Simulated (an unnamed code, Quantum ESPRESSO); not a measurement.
# Os(0001), 4 layers, one monolayer of O on fcc sites: vacuum level and surface dipole, part 3 of 6

Wanted: work functions and the surface dipole of Os(0001), 4 layers, one monolayer of O on fcc sites at several levels, with their cost.

Quantum ESPRESSO 7.5; plane-wave DFT, PBE, GBRV ultrasoft pseudopotentials; geometry and cross-check by the unnamed code with PAW datasets.

So far. Step 4 (Electrostatic potential): The vacuum is flat to 0.1 meV/Å, so its level is well defined. Inside the slab the curve depends on the local part of the pseudopotentials; only the vacuum level has a meaning of its own. Step 5 (Planar and running averages): Where the running mean is not flat inside, average.x's window, rounded to the grid, doesn't match the spacings there.

## Step 6: Valence density

plot_num = 0 writes the valence density.

rho.in

```
&inputpp
  prefix = 'scf'
  outdir = './out'
  filplot = 'rho.dat'
  plot_num = 0
/
```

Launch:

```bash
> OMP_NUM_THREADS=1 mpirun -n 4 pp.x -in rho.in > rho.out
```

Log:

```text
[banner, memory and clock lines left out]
Program POST-PROC v.7.5 starts

          URL

     ./out/scf.save/

     IMPORTANT: XC functional enforced from input :
     Exchange-correlation= PBE
                           (   1   4   3   4   0   0   0)
     Any further DFT definition will be discarded
     Please, verify this is what you really want

     negative rho (up, down):  4.910E-01 0.000E+00

     Adding external electric field

     Computed dipole along edir(3) :
        Dipole               -0.0585 Ry au,         -0.1486 Debye
        Dipole field         -0.0007 Ry au,

        Potential amp.        0.0607 Ry
        Total length         46.2418 bohr

     Calling punch_plot, plot_num =   0
     Writing data to file  rho.dat
     Message from routine chdens:
     namelist plot not found or invalid, exiting
```

Read from the output:

* electrons by integration: 70.00 e

The valence density, planar mean oscillates, so the rows of the table below give means over windows of 2.04 Å about each position, cut where the curve ends. Its maxima inside the range that stand out by 2 % of the span (Å: e/Å³): 8.0: 1.84, 8.5: 1.85, 10.3: 1.83, 10.6: 1.84, 12.3: 1.83, 12.8: 1.85, 14.7: 1.85, 15.2: 1.84, 16.1: 1.10. Its minima: 8.3: 1.76, 9.4: 0.420, 10.4: 1.76, 11.6: 0.424, 12.6: 1.76, 13.7: 0.355, 15.0: 1.78, 15.7: 0.861.

Mean over planes. The valence density, planar mean by z; means over each step:

```csv
z (Å),"valence density, planar mean (e/Å³)"
3.06,9.9e-6
5.10,0.00201
7.14,0.480
9.18,1.09
11.22,1.11
13.26,1.05
15.30,1.35
17.34,0.182
19.38,9.2e-5
```

Valence density in the ca plane at fractional y = 0.667, with atoms of Os within 0.2 Å of it. It is the smooth field of the valence electrons, not physical close to the nuclei.

Ten steps, logarithmic in the rise over the least value, from '0' (-1.9 e/Å³) to '9' (6.3 e/Å³), each cell a mean:
```
78987777777778987777777776666666666666666666
89998777777789998777777766666666666666666666
89099777777799198777777666666666666666666666
89998777777789998777777766666666666666666666
78887777777778887777777777666666666666666666
77777777877777777777877777666666666666666666
77777777877777777777887777666666666666666666
77777777877777777777877777666666666666666666
```
Columns run along c (16.0 Å, from fractional 0.30 to 0.92 of the cell), rows up along a (2.7 Å). Atoms in or near the plane, at fractional coordinates: Os at (0.33, 0.67), Os at (0.49, 0.67).

The density integrates to 70.000 electrons, as the 70 of the input ask.

## Step 7: Projected density of states

projwfc.x splits the states by atom and orbital; the spilling says how much the atomic basis misses.

pdos.in

```
&projwfc
  prefix = 'scf'
  outdir = './out'
  filpdos = 'pdos'
  Emin = -2.348
  Emax = 9.652
  DeltaE = 0.1
  ngauss = 0
  degauss = 0.01
/
```

Launch:

```bash
> OMP_NUM_THREADS=1 mpirun -n 4 projwfc.x -in pdos.in > pdos.out
```

Log:

```text
[banner, memory and clock lines left out]
Program PROJWFC v.7.5 starts

          URL

     ./out/scf.save/

     IMPORTANT: XC functional enforced from input :
     Exchange-correlation= PBE
                           (   1   4   3   4   0   0   0)
     Any further DFT definition will be discarded
     Please, verify this is what you really want

     negative rho (up, down):  4.910E-01 0.000E+00

     Adding external electric field

     Computed dipole along edir(3) :
        Dipole               -0.0585 Ry au,         -0.1486 Debye
        Dipole field         -0.0007 Ry au,

        Potential amp.        0.0607 Ry
        Total length         46.2418 bohr

     Gaussian broadening (read from input): ngauss,degauss=   0    0.010000

     Calling projwave ....
     one sub-group per band group will be used

     linear algebra parallelized on   4 procs

  Problem Sizes
  natomwfc =           56
  nx       =           28
  nbnd     =           42
  nkstot   =           74
  npwx     =         1263
  nkb      =          141

     Atomic states used for projection
     (read from pseudopotential files):

     state #   1: atom   1 (Os ), wfc  1 (l=0 m= 1)
     state #   2: atom   1 (Os ), wfc  2 (l=1 m= 1)
     state #   3: atom   1 (Os ), wfc  2 (l=1 m= 2)
     state #   4: atom   1 (Os ), wfc  2 (l=1 m= 3)
     state #   5: atom   1 (Os ), wfc  3 (l=2 m= 1)
     state #   6: atom   1 (Os ), wfc  3 (l=2 m= 2)
     state #   7: atom   1 (Os ), wfc  3 (l=2 m= 3)
     state #   8: atom   1 (Os ), wfc  3 (l=2 m= 4)
     state #   9: atom   1 (Os ), wfc  3 (l=2 m= 5)
     state #  10: atom   1 (Os ), wfc  4 (l=0 m= 1)
     state #  11: atom   1 (Os ), wfc  5 (l=1 m= 1)
     state #  12: atom   1 (Os ), wfc  5 (l=1 m= 2)
     state #  13: atom   1 (Os ), wfc  5 (l=1 m= 3)
     state #  14: atom   2 (Os ), wfc  1 (l=0 m= 1)
     state #  15: atom   2 (Os ), wfc  2 (l=1 m= 1)
     state #  16: atom   2 (Os ), wfc  2 (l=1 m= 2)
     state #  17: atom   2 (Os ), wfc  2 (l=1 m= 3)
     state #  18: atom   2 (Os ), wfc  3 (l=2 m= 1)
     state #  19: atom   2 (Os ), wfc  3 (l=2 m= 2)
     state #  20: atom   2 (Os ), wfc  3 (l=2 m= 3)
     state #  21: atom   2 (Os ), wfc  3 (l=2 m= 4)
     state #  22: atom   2 (Os ), wfc  3 (l=2 m= 5)
     state #  23: atom   2 (Os ), wfc  4 (l=0 m= 1)
     state #  24: atom   2 (Os ), wfc  5 (l=1 m= 1)
     state #  25: atom   2 (Os ), wfc  5 (l=1 m= 2)
     state #  26: atom   2 (Os ), wfc  5 (l=1 m= 3)
     state #  27: atom   3 (Os ), wfc  1 (l=0 m= 1)
     state #  28: atom   3 (Os ), wfc  2 (l=1 m= 1)
     state #  29: atom   3 (Os ), wfc  2 (l=1 m= 2)
     state #  30: atom   3 (Os ), wfc  2 (l=1 m= 3)
     state #  31: atom   3 (Os ), wfc  3 (l=2 m= 1)
     state #  32: atom   3 (Os ), wfc  3 (l=2 m= 2)
     state #  33: atom   3 (Os ), wfc  3 (l=2 m= 3)
     state #  34: atom   3 (Os ), wfc  3 (l=2 m= 4)
     state #  35: atom   3 (Os ), wfc  3 (l=2 m= 5)
     state #  36: atom   3 (Os ), wfc  4 (l=0 m= 1)
     state #  37: atom   3 (Os ), wfc  5 (l=1 m= 1)
     state #  38: atom   3 (Os ), wfc  5 (l=1 m= 2)
     state #  39: atom   3 (Os ), wfc  5 (l=1 m= 3)
     state #  40: atom   4 (Os ), wfc  1 (l=0 m= 1)
     state #  41: atom   4 (Os ), wfc  2 (l=1 m= 1)
     state #  42: atom   4 (Os ), wfc  2 (l=1 m= 2)
     state #  43: atom   4 (Os ), wfc  2 (l=1 m= 3)
     state #  44: atom   4 (Os ), wfc  3 (l=2 m= 1)
     state #  45: atom   4 (Os ), wfc  3 (l=2 m= 2)
     state #  46: atom   4 (Os ), wfc  3 (l=2 m= 3)
     state #  47: atom   4 (Os ), wfc  3 (l=2 m= 4)
     state #  48: atom   4 (Os ), wfc  3 (l=2 m= 5)
     state #  49: atom   4 (Os ), wfc  4 (l=0 m= 1)
     state #  50: atom   4 (Os ), wfc  5 (l=1 m= 1)
     state #  51: atom   4 (Os ), wfc  5 (l=1 m= 2)
     state #  52: atom   4 (Os ), wfc  5 (l=1 m= 3)
     state #  53: atom   5 (O  ), wfc  1 (l=0 m= 1)
     state #  54: atom   5 (O  ), wfc  2 (l=1 m= 1)
     state #  55: atom   5 (O  ), wfc  2 (l=1 m= 2)
     state #  56: atom   5 (O  ), wfc  2 (l=1 m= 3)

[... projections of each state ...]
Lowdin Charges:

     Atom #   1: total charge =  15.9797, s =  2.4593,
     Atom #   1: total charge =  15.9797, p =  7.0941, pz=  2.2881, px=  2.4030, py=  2.4030,
     Atom #   1: total charge =  15.9797, d =  6.4263, dz2=  1.2185, dxz=  1.3149, dyz=  1.3149, dx2-y2=  1.2890, dxy=  1.2890,
     Atom #   2: total charge =  15.9649, s =  2.3740,
     Atom #   2: total charge =  15.9649, p =  7.1904, pz=  2.4126, px=  2.3889, py=  2.3889,
     Atom #   2: total charge =  15.9649, d =  6.4005, dz2=  1.2713, dxz=  1.2755, dyz=  1.2755, dx2-y2=  1.2891, dxy=  1.2891,
     Atom #   3: total charge =  16.0267, s =  2.3810,
     Atom #   3: total charge =  16.0267, p =  7.1841, pz=  2.4099, px=  2.3871, py=  2.3871,
     Atom #   3: total charge =  16.0267, d =  6.4616, dz2=  1.2788, dxz=  1.2998, dyz=  1.2998, dx2-y2=  1.2916, dxy=  1.2916,
     Atom #   4: total charge =  15.7146, s =  2.3584,
     Atom #   4: total charge =  15.7146, p =  7.1049, pz=  2.3611, px=  2.3719, py=  2.3719,
     Atom #   4: total charge =  15.7146, d =  6.2512, dz2=  1.3238, dxz=  1.1631, dyz=  1.1631, dx2-y2=  1.3006, dxy=  1.3006,
     Atom #   5: total charge =   6.1935, s =  1.6690,
     Atom #   5: total charge =   6.1935, p =  4.5244, pz=  1.5667, px=  1.4789, py=  1.4789,
     Atom #   5: total charge =   6.1935, d =  0.0000, dz2=  0.0000, dxz=  0.0000, dyz=  0.0000, dx2-y2=  0.0000, dxy=  0.0000,
     Spilling Parameter:   0.0017
```

Read from the output:

- spilling of the projection: 0.0017

Projected DOS an atom over height of the atomic layer and energy from the Fermi level. Columns are the atomic layers from the bottom up.

Ten even steps from '0' (0.10 states/eV) to '9' (2.13 states/eV), each cell a mean:
```
54250
64451
42220
52230
31320
63530
62320
54440
96520
97631
45542
44553
12220
55731
45531
34321
14247
36345
24455
14442
02111
00033
```
Columns: height of the atomic layer (Å) from 8.3 to 16.2 (not evenly spaced); rows upwards: energy from the Fermi level (eV) from -8.00 to 1.40.

The atomic orbitals miss 0.2 % of the occupied states; for empty states the projections can miss much more.

## Step 8: Ground state: open boundaries by the effective screening medium

The effective screening medium with bc1 puts vacuum on both sides and removes the images along the normal. The slab must sit about z = 0, symmetry is kept, and the .esm1 file holds the planar potential.

esm.in

```
&control
  prefix = 'esm'
  outdir = './out'
  pseudo_dir = './pseudo'
  calculation = 'scf'
  tprnfor = .true.
/
&system
  ibrav = 0
  nat = 5
  ntyp = 2
  ecutwfc = 40
  ecutrho = 200
  occupations = 'smearing'
  smearing = 'mv'
  degauss = 0.02
  assume_isolated = 'esm'
  esm_bc = 'bc1'
/
&electrons
  conv_thr = 1e-07
  mixing_beta = 0.4
  electron_maxstep = 120
  mixing_mode = 'local-TF'
/
ATOMIC_SPECIES
  Os  190.2300  os_pbe_v1.2.uspp.F.UPF
  O   15.9990  o_pbe_v1.2.uspp.F.UPF
CELL_PARAMETERS angstrom
  2.74000000001769 0.00000000000000 0.00000000000000
  1.37000000000884 2.37290960638468 0.00000000000000
  0.00000000000000 0.00000000000000 25.48969000000000
ATOMIC_POSITIONS crystal
  Os  0.666666666667 0.666666666667 -0.154676097915
  Os  -0.000000000000 -0.000000000000 -0.069809236115
  Os  0.666666666667 0.666666666667 0.014510644119
  Os  -0.000000000000 -0.000000000000 0.104840741315
  O   0.333333333333 0.333333333333 0.154676097915
K_POINTS automatic
  12 12 1 0 0 0
```

Launch:

```bash
> OMP_NUM_THREADS=1 mpirun -n 4 pw.x -nk 4 -in esm.in > esm.out
```

Log:

```text
[banner, memory and clock lines left out]
Program PWSCF v.7.5 starts
[citation notice left out]

[...]
Message from routine setup:
[...]
bravais-lattice index     =            0
     lattice parameter (alat)  =       5.1778  a.u.
     unit-cell volume          =    1118.3891 (a.u.)^3
     number of atoms/cell      =            5
     number of atomic types    =            2
     number of electrons       =        70.00
     number of Kohn-Sham states=           42
     kinetic-energy cutoff     =      40.0000  Ry
     charge density cutoff     =     200.0000  Ry
     scf convergence threshold =      1.0E-07
     mixing beta               =       0.4000
     number of iterations used =            8  local-TF  mixing
     Exchange-correlation= SLA  PW   PBE  PBE
                           (   1   4   3   4   0   0   0)

     Effective Screening Medium Method
     Boundary Conditions: Vacuum-Slab-Vacuum
     total charge in unit cell        =   0.0000
     grid points for fit at edges     =        4

[...]
PseudoPot. # 1 for Os read from file:
     ./pseudo/os_pbe_v1.2.uspp.F.UPF
     Pseudo is Ultrasoft + core correction, Zval = 16.0
     Generated by new atomic code, or converted to UPF format
     Using radial grid of  983 points,  8 beta functions with:
                l(1) =   0
                l(2) =   0
                l(3) =   1
                l(4) =   1
                l(5) =   2
                l(6) =   2
                l(7) =   3
                l(8) =   3
     Q(r) pseudized with  8 coefficients,  rinner =    1.150   1.150   1.150
                                                       1.150   1.150   1.150
                                                       1.150

     PseudoPot. # 2 for O  read from file:
     ./pseudo/o_pbe_v1.2.uspp.F.UPF
     Pseudo is Ultrasoft + core correction, Zval =  6.0
     Generated by new atomic code, or converted to UPF format
     Using radial grid of  737 points,  5 beta functions with:
                l(1) =   0
                l(2) =   0
                l(3) =   1
                l(4) =   1
                l(5) =   2
     Q(r) pseudized with  8 coefficients,  rinner =    0.900   0.900   0.900
                                                       0.900   0.900

     atomic species   valence    mass     pseudopotential
     Os               16.00   190.23000     Os( 1.00)
     O                 6.00    15.99900     O ( 1.00)

      6 Sym. Ops. (no inversion) found

[...]
number of k points=    19  Marzari-Vanderbilt smearing, width (Ry)=  0.0200
[...]
Dense  grid:    53443 G-vectors     FFT dimensions: (  24,  24, 225)

     Smooth grid:    38353 G-vectors     FFT dimensions: (  24,  24, 200)

     Initial potential from superposition of free atoms

     starting charge      67.9999, renormalised to      70.0000

     negative rho (up, down):  4.999E-01 0.000E+00
     Starting wfcs are   56 randomized atomic wfcs

     Self-consistent Calculation

     iteration #  1     ecut=    40.00 Ry     beta= 0.40
     Davidson diagonalization with overlap
     c_bands:  2 eigenvalues not converged
     ethr =  1.00E-02,  avg # of iterations =  7.8

     negative rho (up, down):  5.074E-01 0.000E+00

     total energy              =    -824.40639490 Ry
     estimated scf accuracy    <     402.29005594 Ry

     iteration #  2     ecut=    40.00 Ry     beta= 0.40
[...]
negative rho (up, down):  5.100E-01 0.000E+00

[...]
total energy              =    -824.81612292 Ry
     estimated scf accuracy    <      72.15045962 Ry

     iteration #  3     ecut=    40.00 Ry     beta= 0.40
[...]
negative rho (up, down):  5.108E-01 0.000E+00

[...]
total energy              =    -825.24035634 Ry
     estimated scf accuracy    <      15.30937816 Ry

     iteration #  4     ecut=    40.00 Ry     beta= 0.40
[...]
negative rho (up, down):  5.154E-01 0.000E+00

[...]
total energy              =    -823.71348106 Ry
     estimated scf accuracy    <      11.23474301 Ry

     iteration #  5     ecut=    40.00 Ry     beta= 0.40
[...]
c_bands:  3 eigenvalues not converged
     c_bands:  1 eigenvalues not converged
[...]
negative rho (up, down):  5.103E-01 0.000E+00

[...]
total energy              =    -827.41438027 Ry
     estimated scf accuracy    <      64.75748739 Ry

     iteration #  6     ecut=    40.00 Ry     beta= 0.40
[...]
negative rho (up, down):  5.128E-01 0.000E+00

[...]
total energy              =    -828.08222966 Ry
     estimated scf accuracy    <      35.67340369 Ry

[...]
iteration # 55     ecut=    40.00 Ry     beta= 0.40
[...]
negative rho (up, down):  4.947E-01 0.000E+00

[...]
total energy              =    -826.43355462 Ry
     estimated scf accuracy    <       0.00000084 Ry

     iteration # 56     ecut=    40.00 Ry     beta= 0.40
[...]
negative rho (up, down):  4.947E-01 0.000E+00

[...]
total energy              =    -826.43350606 Ry
     estimated scf accuracy    <       0.00000030 Ry

     iteration # 57     ecut=    40.00 Ry     beta= 0.40
[...]
negative rho (up, down):  4.947E-01 0.000E+00

[...]
total energy              =    -826.43348569 Ry
     estimated scf accuracy    <       0.00000018 Ry

     iteration # 58     ecut=    40.00 Ry     beta= 0.40
[...]
negative rho (up, down):  4.947E-01 0.000E+00

[...]
End of self-consistent calculation

          k = 0.0000 0.0000 0.0000 (  4765 PWs)   bands (ev):

   -93.3897 -92.7142 -92.4242 -92.2355 -52.8412 -52.3933 -52.3933 -52.3746
   -51.7520 -51.7100 -51.7100 -51.4634 -51.4145 -51.4145 -51.1701 -51.1701
   -26.4729 -16.1147 -14.8397 -14.0392 -13.3592 -11.6851 -11.6851 -10.0855
    -9.0636  -9.0636  -8.8993  -8.7910  -8.7910  -8.3752  -8.1059  -8.1059
    -8.0752  -7.5563  -7.5563  -6.6275  -6.6275  -5.9622  -5.3544  -5.3544
    -4.4158  -4.4158

          k = 0.0000 0.0962 0.0000 (  4747 PWs)   bands (ev):

   -93.3859 -92.7102 -92.4206 -92.2319 -52.8306 -52.4492 -52.4056 -52.3591
   -51.8144 -51.7230 -51.6921 -51.4904 -51.4409 -51.4255 -51.2163 -51.1813
   -26.4127 -15.8544 -14.6127 -13.7939 -13.0919 -12.0261 -11.6065 -10.0561
    -9.3882  -9.0687  -8.9289  -8.8495  -8.6242  -8.6096  -8.2050  -7.9766
    -7.9444  -7.6980  -7.5371  -6.8549  -6.6489  -6.3092  -5.3458  -5.2106
    -4.3805  -4.1996

[...]
the Fermi energy is    -5.9095 ev

!    total energy              =    -826.43345858 Ry
     estimated scf accuracy    <       0.00000003 Ry
     smearing contrib. (-TS)   =       0.00095618 Ry
     internal energy E=F+TS    =    -826.43441476 Ry

     The total energy is F=E-TS. E is the sum of the following terms:
     one-electron contribution =   15595.72714520 Ry
     hartree contribution      =   -7826.19920282 Ry
     xc contribution           =    -156.91871590 Ry
     ewald contribution        =   -8439.04364124 Ry

     convergence has been achieved in  58 iterations

     negative rho (up, down):  4.947E-01 0.000E+00

     Forces acting on atoms (cartesian axes, Ry/au):

     atom    1 type  1   force =     0.00000000    0.00000000    0.03587253
     atom    2 type  1   force =     0.00000000    0.00000000   -0.03557603
     atom    3 type  1   force =     0.00000000    0.00000000   -0.00022735
     atom    4 type  1   force =     0.00000000    0.00000000   -0.00362074
     atom    5 type  2   force =     0.00000000    0.00000000    0.00268993

     Total force =     0.050724     Total SCF correction =     0.001742

[...]
```

This step gave:

| Property | Result |
| --- | --- |
| free energy | -11244.2000 eV |
| Fermi energy | -5.910 eV |
| vacuum line at the lower end of the cell, over the Fermi level | 5.489 eV |
| vacuum line at the upper end of the cell, over the Fermi level | 6.330 eV |

The potential energy, planar mean oscillates, so the rows of the table below give means over windows of 1.13 Å about each position, cut where the curve ends. Its maxima inside the range that stand out by 2 % of the span (Å: eV): -4.0: -10.5, -2.8: -2.75, -1.8: -11.2, -0.7: -3.05, 0.3: -11.0, 1.5: -1.65, 2.6: -12.1, 3.5: -9.66. Its minima: -4.3: -13.5, -3.5: -14.0, -2.1: -14.4, -1.4: -14.5, 0.0: -14.1, 0.8: -14.2, 2.3: -15.0, 3.1: -15.8, 3.9: -10.9.

Electrostatic potential energy of an electron; zero at the Fermi level. The potential energy, planar mean by z; means over each step:

```csv
z (Å),"potential energy, planar mean (eV)"
-12.12,5.49
-11.00,5.49
-9.87,5.49
-8.74,5.49
-7.61,5.48
-6.48,5.33
-5.35,2.48
-4.22,-11.0
-3.09,-7.42
-1.96,-12.5
-0.83,-7.44
0.30,-12.7
1.43,-5.49
2.56,-13.5
3.69,-10.3
4.82,4.08
5.95,6.30
7.08,6.33
8.21,6.33
9.34,6.33
10.47,6.33
11.60,6.33
```

The vacuum levels are read from the outermost 0.7 Å of the cell on either side.

The run needed 58 iterations to bring the estimated error under 1e-07 Ry; the largest force on any atom, held or free, is 0.92 eV/Å.

The upper level is 6.330 eV against 6.338 eV from the periodic run.

(Continued in part 4 of 6.)

[Logs are printed without paths, hosts, clocks, repeated set-up lines and the standing remarks that a program may print on its own settings, such as how far it seeks lower states.]

[Hosts, paths, dates, database ids (printed as entryN), source tags and the programs' standing remarks are cut or masked in the printed files.]

[Maps of the electrostatic potential energy from the unnamed code leave out the sawtooth potential of an applied field or a dipole correction, so their vacuum need not be flat; planar profiles and work functions include it.]
